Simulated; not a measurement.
# Calculated records

## Localised basis functions on antifluorite-type Li2S, displaced supercell (96 atoms)

The cell holds 96 atoms: 32 S and 64 Li. Its edges and angles: a = 11.420 Å, b = 11.420 Å, c = 11.420 Å, α = 90.0°, β = 90.0°, γ = 90.0°. It derives from Li2S (fluorite-type), repeated 2×2×2. fluorite-type Li2S (a = 5.71 A), 2 x 2 x 2 conventional cells; every coordinate displaced by a Gaussian of 0.09 A.

- method: Kohn-Sham DFT, PBE, PAW (set soft_2), plane waves (and 3 further levels or steps)
- program: unnamed code
- settings of one run: cutoff 420 eV, 1×1×1 k-mesh, fixed occupations, threads 4, repeats 1×1×1
- cost: 12 runs, 13 min in all on 4 threads of Arm Neoverse V1, shared host (the runs of this entry)
- notes: One k-point samples the zone, so gaps and level spacings can miss the band edges. The geometry was built by rule, was displaced at random and isn’t relaxed at this level: its force components are 0.41 eV/Å r.m.s.
- free energy per atom: -438.4551 eV/atom
- density: 1.639 g/cm³
- pressure: 0.9384 GPa
- r.m.s. force component: 0.4134 eV/Å
- spacing of highest filled and lowest empty level: 3.219 eV
- wall time of the 10 DFT runs: 13 min

Against plane waves at 420 eV, the forces differ by 0.71 meV/Å (0.17 %) with support functions medium, and by 0.062 meV/Å in the closest run (support functions high). At 96 atoms the fastest of the runs at a preset level, support functions low, takes roughly 3.9 times the time of plane waves (whose run also made extra analyses, so the like-for-like ratio is larger), in 8 SCF cycles against 6.

[Hosts, paths, dates, database ids (printed as entryN), source tags and the programs' standing remarks are cut or masked in the printed files.]
